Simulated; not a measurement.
# B on Zr(0001): change of the work function, part 2 of 4

How does B on the fcc site change the work function of Zr(0001) as the layer fills?

Plane-wave DFT, PBE, built-in PAW.

So far, work function, upper face (eV): step 2 (the clean slab) 4.17.

## Step 3: The covered slab, k-mesh 4×4×1, coverage 0.111 ML

System of this step: B/Zr(0001). The cell holds 37 atoms: 36 Zr and 1 B. Cell: a = 9.690 Å, b = 9.690 Å, c = 27.592 Å, α = 90.0°, β = 90.0°, γ = 60.0°. Vacuum lies along c.

The clean slab as it ended is repeated in the plane and the adsorbate is set on one face; the cell's size fixes the coverage, and the k-mesh shrinks with it to keep the sampling density about even. Adsorbate and upper layers relax, since the dipole depends on the height.

The input, input.yaml:

```yaml
crystal:
  lattice:
    - [9.69, 0.0, 0.0]
    - [4.845, 8.3917861626, 0.0]
    - [0.0, 0.0, 27.5922279487]
  atoms:
    - { symbol: Zr, position: [0.2222222222, 0.2222222222, 0.3261788072] }
    - { symbol: Zr, position: [0.0, 0.0, 0.4194186501] }
    - { symbol: Zr, position: [0.2222222222, 0.2222222222, 0.5162670814] }
    - { symbol: Zr, position: [0.0, 0.0, 0.6046852867] }
    - { symbol: Zr, position: [0.2222222222, 0.5555555556, 0.3261788072] }
    - { symbol: Zr, position: [0.0, 0.3333333333, 0.4194186501] }
    - { symbol: Zr, position: [0.2222222222, 0.5555555556, 0.5162670814] }
    - { symbol: Zr, position: [0.0, 0.3333333333, 0.6046852867] }
    - { symbol: Zr, position: [0.2222222222, 0.8888888889, 0.3261788072] }
    - { symbol: Zr, position: [0.0, 0.6666666667, 0.4194186501] }
    - { symbol: Zr, position: [0.2222222222, 0.8888888889, 0.5162670814] }
    - { symbol: Zr, position: [0.0, 0.6666666667, 0.6046852867] }
    - { symbol: Zr, position: [0.5555555556, 0.2222222222, 0.3261788072] }
    - { symbol: Zr, position: [0.3333333333, 0.0, 0.4194186501] }
    - { symbol: Zr, position: [0.5555555556, 0.2222222222, 0.5162670814] }
    - { symbol: Zr, position: [0.3333333333, 0.0, 0.6046852867] }
    - { symbol: Zr, position: [0.5555555556, 0.5555555556, 0.3261788072] }
    - { symbol: Zr, position: [0.3333333333, 0.3333333333, 0.4194186501] }
    - { symbol: Zr, position: [0.5555555556, 0.5555555556, 0.5162670814] }
    - { symbol: Zr, position: [0.3333333333, 0.3333333333, 0.6046852867] }
    - { symbol: Zr, position: [0.5555555556, 0.8888888889, 0.3261788072] }
    - { symbol: Zr, position: [0.3333333333, 0.6666666667, 0.4194186501] }
    - { symbol: Zr, position: [0.5555555556, 0.8888888889, 0.5162670814] }
    - { symbol: Zr, position: [0.3333333333, 0.6666666667, 0.6046852867] }
    - { symbol: Zr, position: [0.8888888889, 0.2222222222, 0.3261788072] }
    - { symbol: Zr, position: [0.6666666667, 0.0, 0.4194186501] }
    - { symbol: Zr, position: [0.8888888889, 0.2222222222, 0.5162670814] }
    - { symbol: Zr, position: [0.6666666667, 0.0, 0.6046852867] }
    - { symbol: Zr, position: [0.8888888889, 0.5555555556, 0.3261788072] }
    - { symbol: Zr, position: [0.6666666667, 0.3333333333, 0.4194186501] }
    - { symbol: Zr, position: [0.8888888889, 0.5555555556, 0.5162670814] }
    - { symbol: Zr, position: [0.6666666667, 0.3333333333, 0.6046852867] }
    - { symbol: Zr, position: [0.8888888889, 0.8888888889, 0.3261788072] }
    - { symbol: Zr, position: [0.6666666667, 0.6666666667, 0.4194186501] }
    - { symbol: Zr, position: [0.8888888889, 0.8888888889, 0.5162670814] }
    - { symbol: Zr, position: [0.6666666667, 0.6666666667, 0.6046852867] }
    - { symbol: B, position: [0.1111111111, 0.1111111111, 0.6738211928] }
kpoints:
  mp_grid: { grid: [4, 4, 1] }
hamiltonian:
  xc: pbe
scf:
  occupations: { method: fermi_dirac, width: 0.1 }
  convergence: { dr2_threshold: 1.0e-08 }
efield:
  axis: 3
  dipole_correction: true
  ramp_position: 0.97
  ramp_width: 0.06
relax:
  f_tol: 0.02
  max_steps: 60
  constraints:
    - { sites: [0, 1, 4, 5, 8, 9, 12, 13, 16, 17, 20, 21, 24, 25, 28, 29, 32, 33] }
output:
  write_potential: true
  write_density: true
  volumetric_format: npy
```

On the command line:

```bash
dft run input.yaml --threads 4 --pin off --max-ram 16384MiB --backend cpu --events-out ev --progress --plain --runs-dir out
```

Numbers of over 12 decimals in the logs are rounded to 6 here.

The log of the run:

```text
[...]
Crystal: 37 atoms, lattice volume = 2243.701 Å³
Basis set: ecut = 420 eV, 43857 PW (Γ), exchange–correlation on 144×144×384 points (8 copies of the dense FFT grid, shifted against one another)
Bands: 261, of which v1, the nominal top of the filled ones, is band 218 counted from 1 (217 counted from 0)
Symmetry: 6 space group operations
[...]
k-points: 4 of 16 (time reversal used)
[...]
SCF iter   1: F=—  HF=-150756.139141 eV  |F-HF|=—  |Δ(HF+E_count)|=         —  Δρ=4.33e-3  dr2=3.41e0  ethr=1.77e-3  p=-0.154 e·Å  D=-1.25e-2 V/Å  ΔV_dip=0.34 eV  dr2_dipole=8.25e-3  V_vac-E_F(+/−)=4.45/4.11 eV  ⟨swp⟩=10.5  Hψ=5093  notcnv=0
[...]
SCF iter  10: F=-150756.049071 eV  HF=-150756.049071 eV  |F-HF|=3.29e-9  |Δ(HF+E_count)|=   1.87e-8  Δρ=1.72e-7  dr2=1.56e-9  ethr=2.30e-12  p=-0.178 e·Å  D=-1.44e-2 V/Å  ΔV_dip=0.40 eV  dr2_dipole=9.48e-11  V_vac-E_F(+/−)=4.57/4.18 eV  ⟨swp⟩=10.8  Hψ=7192  notcnv=0
SCF 1 converged in 10 iterations: F = -150756.049071 eV  dr2 = 1.56e-9
[...]
relax step   1: F+E_penalty+E_count = -150756.04907111 eV  Δ(F+E_penalty+E_count) = +0.000e0 eV  max|allowed force component| = 2.655e0 eV/Å  Δτ_max = 0.0000 Å  (10 SCF iters, accepted)
[...]
SCF iter   1: F=—  HF=-150757.089465 eV  |F-HF|=—  |Δ(HF+E_count)|=         —  Δρ=5.03e-3  dr2=3.93e0  ethr=8.23e-4  p=-0.178 e·Å  D=-1.44e-2 V/Å  ΔV_dip=0.40 eV  dr2_dipole=6.03e-1  V_vac-E_F(+/−)=4.58/4.19 eV  ⟨swp⟩=1.2  Hψ=3022  notcnv=0
[...]
eigensolver tolerance schedule calibrated: the retry pair's looser diagonalisation under-reported the residual by θ = 0.09 (0.15/decade); ethr = c·dr2/N_el runs at the constant in force after the calibration composes with the one it found (an armed cap, an earlier calibration), c = 4.2e-2
[...]
SCF iter   2: F=—  HF=-150756.763040 eV  |F-HF|=—  |Δ(HF+E_count)|=   3.26e-1  Δρ=1.93e-3  dr2=2.92e-1  ethr=3.76e-4  p=-0.182 e·Å  D=-1.47e-2 V/Å  ΔV_dip=0.40 eV  dr2_dipole=4.98e-2  V_vac-E_F(+/−)=4.58/4.17 eV  ⟨swp⟩=3.8  Hψ=1570  notcnv=0
[...]
SCF iter  10: F=-150756.762004 eV  HF=-150756.762004 eV  |F-HF|=5.59e-9  |Δ(HF+E_count)|=   3.27e-8  Δρ=2.07e-7  dr2=1.97e-9  ethr=1.00e-12  p=-0.167 e·Å  D=-1.34e-2 V/Å  ΔV_dip=0.37 eV  dr2_dipole=2.00e-11  V_vac-E_F(+/−)=4.55/4.18 eV  ⟨swp⟩=11.2  Hψ=7937  notcnv=0
SCF 2 converged in 10 iterations: F = -150756.762004 eV  dr2 = 1.97e-9
relax step   2: F+E_penalty+E_count = -150756.76200371 eV  Δ(F+E_penalty+E_count) = -7.129e-1 eV  max|allowed force component| = 1.951e0 eV/Å  Δτ_max = 0.1950 Å  (10 SCF iters, accepted)
[...]
SCF iter  10: F=-150757.079989 eV  HF=-150757.079989 eV  |F-HF|=2.76e-9  |Δ(HF+E_count)|=   1.31e-8  Δρ=1.35e-7  dr2=1.20e-9  ethr=1.66e-12  p=-0.146 e·Å  D=-1.18e-2 V/Å  ΔV_dip=0.33 eV  dr2_dipole=4.70e-11  V_vac-E_F(+/−)=4.51/4.18 eV  ⟨swp⟩=10.8  Hψ=8145  notcnv=0
SCF 3 converged in 10 iterations: F = -150757.079989 eV  dr2 = 1.20e-9
  Residual-converged pass: ⟨swp⟩=1.2  Hψ=1061  notcnv=0  max |occ|·‖R‖ = 7.0e-9 eV (tolerance 1.0e-8 eV)  dr2=1.20e-9  dr2_onsite=6.60e-12  max |Δocc| = 1.5e-11
[...]
relax step   3: F+E_penalty+E_count = -150757.07998855 eV  Δ(F+E_penalty+E_count) = -3.180e-1 eV  max|allowed force component| = 5.839e-1 eV/Å  Δτ_max = 0.1988 Å  (10 SCF iters, accepted)
[...]
relax step   4: F+E_penalty+E_count = -150757.17468587 eV  Δ(F+E_penalty+E_count) = -9.470e-2 eV  max|allowed force component| = 2.280e-1 eV/Å  Δτ_max = 0.1946 Å  (9 SCF iters, accepted)
[...]
relax step   5: F+E_penalty+E_count = -150757.19005226 eV  Δ(F+E_penalty+E_count) = -1.537e-2 eV  max|allowed force component| = 6.710e-2 eV/Å  Δτ_max = 0.0890 Å  (9 SCF iters, accepted)
SCF iter   1: F=—  HF=-150757.198349 eV  |F-HF|=—  |Δ(HF+E_count)|=         —  Δρ=6.79e-4  dr2=9.95e-2  ethr=5.38e-5  p=-0.120 e·Å  D=-9.72e-3 V/Å  ΔV_dip=0.27 eV  dr2_dipole=5.08e-3  V_vac-E_F(+/−)=4.45/4.18 eV  ⟨swp⟩=2.0  Hψ=1693  notcnv=0
[...]
SCF iter   9: F=-150757.193080 eV  HF=-150757.193080 eV  |F-HF|=1.34e-9  |Δ(HF+E_count)|=   2.14e-8  Δρ=1.39e-7  dr2=1.40e-9  ethr=2.30e-12  p=-0.119 e·Å  D=-9.60e-3 V/Å  ΔV_dip=0.27 eV  dr2_dipole=5.28e-11  V_vac-E_F(+/−)=4.45/4.18 eV  ⟨swp⟩=10.0  Hψ=6528  notcnv=0
SCF 6 converged in 9 iterations: F = -150757.193080 eV  dr2 = 1.40e-9
[...]
relax step   6: F+E_penalty+E_count = -150757.19307995 eV  Δ(F+E_penalty+E_count) = -3.028e-3 eV  max|allowed force component| = 1.737e-2 eV/Å  Δτ_max = 0.0140 Å  (9 SCF iters, accepted)
NSCF: frozen V_eff on 4 k-points
[...]
SCF converged after 9 iterations
Free energy (F): -150757.193080 eV
[...]
Internal energy: -150755.228559 eV  (E = F + TS)
E sigma→0 (E₀):  -150756.210820 eV
Entropy (-TS):   -1.964521 eV (-53.095 meV/atom)
Fermi energy:    2.653608 eV
Dipole field:    D = -0.009608 V/Å  (p = -0.119132 e·Å, saw-weighted, corrected)
Work function:   Φ+ = 4.4480 eV   Φ− = 4.1829 eV
[...]
--- Forces (eV/Å), atoms counted from 1 ---
  atom   1  Zr    -0.01256566    -0.00725479     0.44404959
  atom   2  Zr     0.01835997     0.01060013    -0.41637603
  atom   3  Zr    -0.00967609    -0.00558650     0.00827536
  atom   4  Zr    -0.00110966    -0.00064066    -0.01736572
  atom   5  Zr    -0.01740043     0.01004614     0.47057097
  atom   6  Zr     0.00000000    -0.02120026    -0.41637603
  atom   7  Zr    -0.00171293     0.00098896    -0.01098258
  atom   8  Zr    -0.00000000     0.00128132    -0.01736572
  atom   9  Zr     0.00000000     0.01450957     0.44404959
  atom  10  Zr     0.03305624    -0.01908503    -0.54368242
  atom  11  Zr    -0.00000000     0.01117299     0.00827536
  atom  12  Zr    -0.00730996     0.00422041     0.00732684
  atom  13  Zr     0.00000000    -0.02009228     0.47057097
  atom  14  Zr    -0.01835997     0.01060013    -0.41637603
  atom  15  Zr     0.00000000    -0.00197792    -0.01098258
  atom  16  Zr     0.00110966    -0.00064066    -0.01736572
  atom  17  Zr     0.01740043     0.01004614     0.47057097
  atom  18  Zr     0.00151928     0.00087715    -0.37133802
  atom  19  Zr     0.00171293     0.00098896    -0.01098258
  atom  20  Zr    -0.00535191    -0.00308993     0.00271418
  atom  21  Zr    -0.00188004     0.00108544     0.43488042
  atom  22  Zr    -0.00000000    -0.00175431    -0.37133802
  atom  23  Zr     0.00011009    -0.00006356    -0.01295463
  atom  24  Zr    -0.00000000     0.00617986     0.00271418
  atom  25  Zr     0.01256566    -0.00725479     0.44404959
  atom  26  Zr    -0.00000000     0.03817006    -0.54368242
  atom  27  Zr     0.00967609    -0.00558650     0.00827536
  atom  28  Zr     0.00000000    -0.00844082     0.00732684
  atom  29  Zr     0.00000000    -0.00217089     0.43488042
  atom  30  Zr    -0.00151928     0.00087715    -0.37133802
  atom  31  Zr     0.00000000     0.00012712    -0.01295463
  atom  32  Zr     0.00535191    -0.00308993     0.00271418
  atom  33  Zr     0.00188004     0.00108544     0.43488042
  atom  34  Zr    -0.03305624    -0.01908503    -0.54368242
  atom  35  Zr    -0.00011009    -0.00006356    -0.01295463
  atom  36  Zr     0.00730996     0.00422041     0.00732684
  atom  37  B     -0.00000000    -0.00000000     0.01468721
  max |Σ_I F_I| component: 4.11e-5 eV/Å
--- Band table (eV) ---
  k-point 0: bands = [... 214 lower, 2.7339, 2.7339, 2.7353, 2.7729, 2.7729, 2.7775, 2.7859, 2.8034, ... 39 higher]
  k-point 1: bands = [... 214 lower, 2.5523, 2.5814, 2.6374, 2.6682, 2.7158, 2.7262, 2.7413, 2.8253, ... 39 higher]
  k-point 2: bands = [... 214 lower, 2.5594, 2.5765, 2.6256, 2.6633, 2.7031, 2.7111, 2.7731, 2.7887, ... 39 higher]
  k-point 3: bands = [... 214 lower, 2.5314, 2.5393, 2.5782, 2.6099, 2.6836, 2.6976, 2.7175, 2.7560, ... 39 higher]
--- Relaxed structure (6 steps of the walk, 6 accepted, 0 SCFs on fresh bases) ---
  F+E_penalty+E_count = -150757.19307995 eV   max|allowed force component| = 1.737e-2 eV/Å
  atoms:
    - { symbol: Zr, position: [0.222222, 0.222222, 0.326179] }
    - { symbol: Zr, position: [1.1111101403313757e-11, 1.1111101403313755e-11, 0.419419] }
    - { symbol: Zr, position: [0.224415, 0.224415, 0.516583] }
    - { symbol: Zr, position: [-0.00330169, -0.00330169, 0.605893] }
    - { symbol: Zr, position: [0.222222, 0.555556, 0.326179] }
    - { symbol: Zr, position: [1.1111112030448567e-11, 0.333333, 0.419419] }
    - { symbol: Zr, position: [0.222654, 0.555340, 0.517602] }
    - { symbol: Zr, position: [-0.00330169, 0.339937, 0.605893] }
    - { symbol: Zr, position: [0.222222, 0.888889, 0.326179] }
    - { symbol: Zr, position: [-2.2222279572048365e-11, 0.666667, 0.419419] }
    - { symbol: Zr, position: [0.224415, 0.884504, 0.516583] }
    - { symbol: Zr, position: [-0.00117927, 0.667256, 0.604519] }
    - { symbol: Zr, position: [0.555556, 0.222222, 0.326179] }
    - { symbol: Zr, position: [0.333333, 1.1111101403313755e-11, 0.419419] }
    - { symbol: Zr, position: [0.555340, 0.222654, 0.517602] }
    - { symbol: Zr, position: [0.339937, -0.00330169, 0.605893] }
    - { symbol: Zr, position: [0.555556, 0.555556, 0.326179] }
    - { symbol: Zr, position: [0.333333, 0.333333, 0.419419] }
    - { symbol: Zr, position: [0.555340, 0.555340, 0.517602] }
    - { symbol: Zr, position: [0.333392, 0.333392, 0.607595] }
    - { symbol: Zr, position: [0.555556, 0.888889, 0.326179] }
    - { symbol: Zr, position: [0.333333, 0.666667, 0.419419] }
    - { symbol: Zr, position: [0.558587, 0.887373, 0.514176] }
    - { symbol: Zr, position: [0.333392, 0.666550, 0.607595] }
    - { symbol: Zr, position: [0.888889, 0.222222, 0.326179] }
    - { symbol: Zr, position: [0.666667, -2.222223468803194e-11, 0.419419] }
    - { symbol: Zr, position: [0.884504, 0.224415, 0.516583] }
    - { symbol: Zr, position: [0.667256, -0.00117927, 0.604519] }
    - { symbol: Zr, position: [0.888889, 0.555556, 0.326179] }
    - { symbol: Zr, position: [0.666667, 0.333333, 0.419419] }
    - { symbol: Zr, position: [0.887373, 0.558587, 0.514176] }
    - { symbol: Zr, position: [0.666550, 0.333392, 0.607595] }
    - { symbol: Zr, position: [0.888889, 0.888889, 0.326179] }
    - { symbol: Zr, position: [0.666667, 0.666667, 0.419419] }
    - { symbol: Zr, position: [0.887373, 0.887373, 0.514176] }
    - { symbol: Zr, position: [0.667256, 0.667256, 0.604519] }
    - { symbol: B, position: [0.111111, 0.111111, 0.649380] }
```

Elapsed: 14 min, on 4 threads of Arm Neoverse V1, shared host; peak memory 9.5 GiB.

Step by step:

| step | energy less that of the first step (eV) | largest force component (eV/Å) |
| --- | --- | --- |
| 1 | 0.0000 | 2.6553 |
| 2 | -0.7129 | 1.9514 |
| 3 | -1.0309 | 0.5839 |
| 4 | -1.1256 | 0.2280 |
| 5 | -1.1410 | 0.0671 |
| 6 | -1.1440 | 0.0174 |

Forces are held to the 6 operations that the run works with; a distortion that breaks them can't arise in this run.

The atoms that moved most (Å):

| atom | dx | dy | dz | length |
| --- | --- | --- | --- | --- |
| B37 | 0.000 | 0.000 | -0.674 | 0.674 |
| Zr32 | -0.001 | 0.000 | 0.080 | 0.080 |
| Zr24 | 0.000 | -0.001 | 0.080 | 0.080 |
| Zr20 | 0.001 | 0.000 | 0.080 | 0.080 |
| Zr4 | -0.048 | -0.028 | 0.033 | 0.065 |
| Zr16 | 0.048 | -0.028 | 0.033 | 0.065 |
| Zr8 | 0.000 | 0.055 | 0.033 | 0.065 |
| Zr35 | -0.022 | -0.013 | -0.058 | 0.063 |

Final coordinates:

```cif
data_structure
_symmetry_space_group_name_H-M 'P 1'
_symmetry_Int_Tables_number 1
_cell_length_a 9.6900
_cell_length_b 9.6900
_cell_length_c 27.5922
_cell_angle_alpha 90.000
_cell_angle_beta 90.000
_cell_angle_gamma 60.000
_cell_volume 2243.70
loop_
_atom_site_label
_atom_site_type_symbol
_atom_site_fract_x
_atom_site_fract_y
_atom_site_fract_z
_atom_site_occupancy
Zr1 Zr 0.22222 0.22222 0.32618 1
Zr2 Zr 0.00000 0.00000 0.41942 1
Zr3 Zr 0.22441 0.22441 0.51658 1
Zr4 Zr 0.99670 0.99670 0.60589 1
Zr5 Zr 0.22222 0.55556 0.32618 1
Zr6 Zr 0.00000 0.33333 0.41942 1
Zr7 Zr 0.22265 0.55534 0.51760 1
Zr8 Zr 0.99670 0.33994 0.60589 1
Zr9 Zr 0.22222 0.88889 0.32618 1
Zr10 Zr 0.00000 0.66667 0.41942 1
Zr11 Zr 0.22441 0.88450 0.51658 1
Zr12 Zr 0.99882 0.66726 0.60452 1
Zr13 Zr 0.55556 0.22222 0.32618 1
Zr14 Zr 0.33333 0.00000 0.41942 1
Zr15 Zr 0.55534 0.22265 0.51760 1
Zr16 Zr 0.33994 0.99670 0.60589 1
Zr17 Zr 0.55556 0.55556 0.32618 1
Zr18 Zr 0.33333 0.33333 0.41942 1
Zr19 Zr 0.55534 0.55534 0.51760 1
Zr20 Zr 0.33339 0.33339 0.60759 1
Zr21 Zr 0.55556 0.88889 0.32618 1
Zr22 Zr 0.33333 0.66667 0.41942 1
Zr23 Zr 0.55859 0.88737 0.51418 1
Zr24 Zr 0.33339 0.66655 0.60759 1
Zr25 Zr 0.88889 0.22222 0.32618 1
Zr26 Zr 0.66667 0.00000 0.41942 1
Zr27 Zr 0.88450 0.22441 0.51658 1
Zr28 Zr 0.66726 0.99882 0.60452 1
Zr29 Zr 0.88889 0.55556 0.32618 1
Zr30 Zr 0.66667 0.33333 0.41942 1
Zr31 Zr 0.88737 0.55859 0.51418 1
Zr32 Zr 0.66655 0.33339 0.60759 1
Zr33 Zr 0.88889 0.88889 0.32618 1
Zr34 Zr 0.66667 0.66667 0.41942 1
Zr35 Zr 0.88737 0.88737 0.51418 1
Zr36 Zr 0.66726 0.66726 0.60452 1
B37 B 0.11111 0.11111 0.64938 1
```

This step gave:

| Quantity | Value |
| --- | --- |
| energy at zero smearing | -150756.2108 eV |
| work function, upper face | 4.448 eV |
| work function, lower face | 4.183 eV |
| dipole along the normal | -0.1191 e·Å |
| step between the vacuum levels | 0.2651 eV |

Running mean over 2.573 Å of the planar mean; the ramp of the sawtooth is left out. Electron's electrostatic potential energy less the Fermi level against z:

| z (Å) | electron's electrostatic potential energy less the Fermi level (eV) |
| --- | --- |
| 4 | 4.18 |
| 5 | 4.15 |
| 6 | 3.92 |
| 7 | 2.13 |
| 8 | -5.12 |
| 9 | -8.44 |
| 10 | -8.32 |
| 11 | -8.29 |
| 12 | -8.17 |
| 13 | -7.64 |
| 14 | -8.24 |
| 15 | -8.78 |
| 16 | -8.81 |
| 17 | -8.38 |
| 18 | -3.03 |
| 19 | 2.98 |
| 20 | 4.28 |
| 21 | 4.43 |
| 22 | 4.45 |
| 23 | 4.45 |
| 24 | 4.45 |

The relaxation took 6 steps and lowered the energy by 1.1 eV; the largest force on the free atoms ends at 0.017 eV/Å.

The covered face has 4.45 eV, +0.28 eV against the clean one; the bare back face has moved by +0.00 eV, a measure of how thin the slab is.

[end of part 2 of 4]

[Logs are printed without paths, hosts, clocks, repeated set-up lines and the standing remarks that a program may print on its own settings, such as how far it seeks lower states.]

[Hosts, paths, dates, database ids (printed as entryN), source tags and the programs' standing remarks are cut or masked in the printed files.]

[Maps of the electrostatic potential energy from the program leave out the sawtooth potential of an applied field or a dipole correction, so their vacuum need not be flat; planar profiles and work functions include it.]
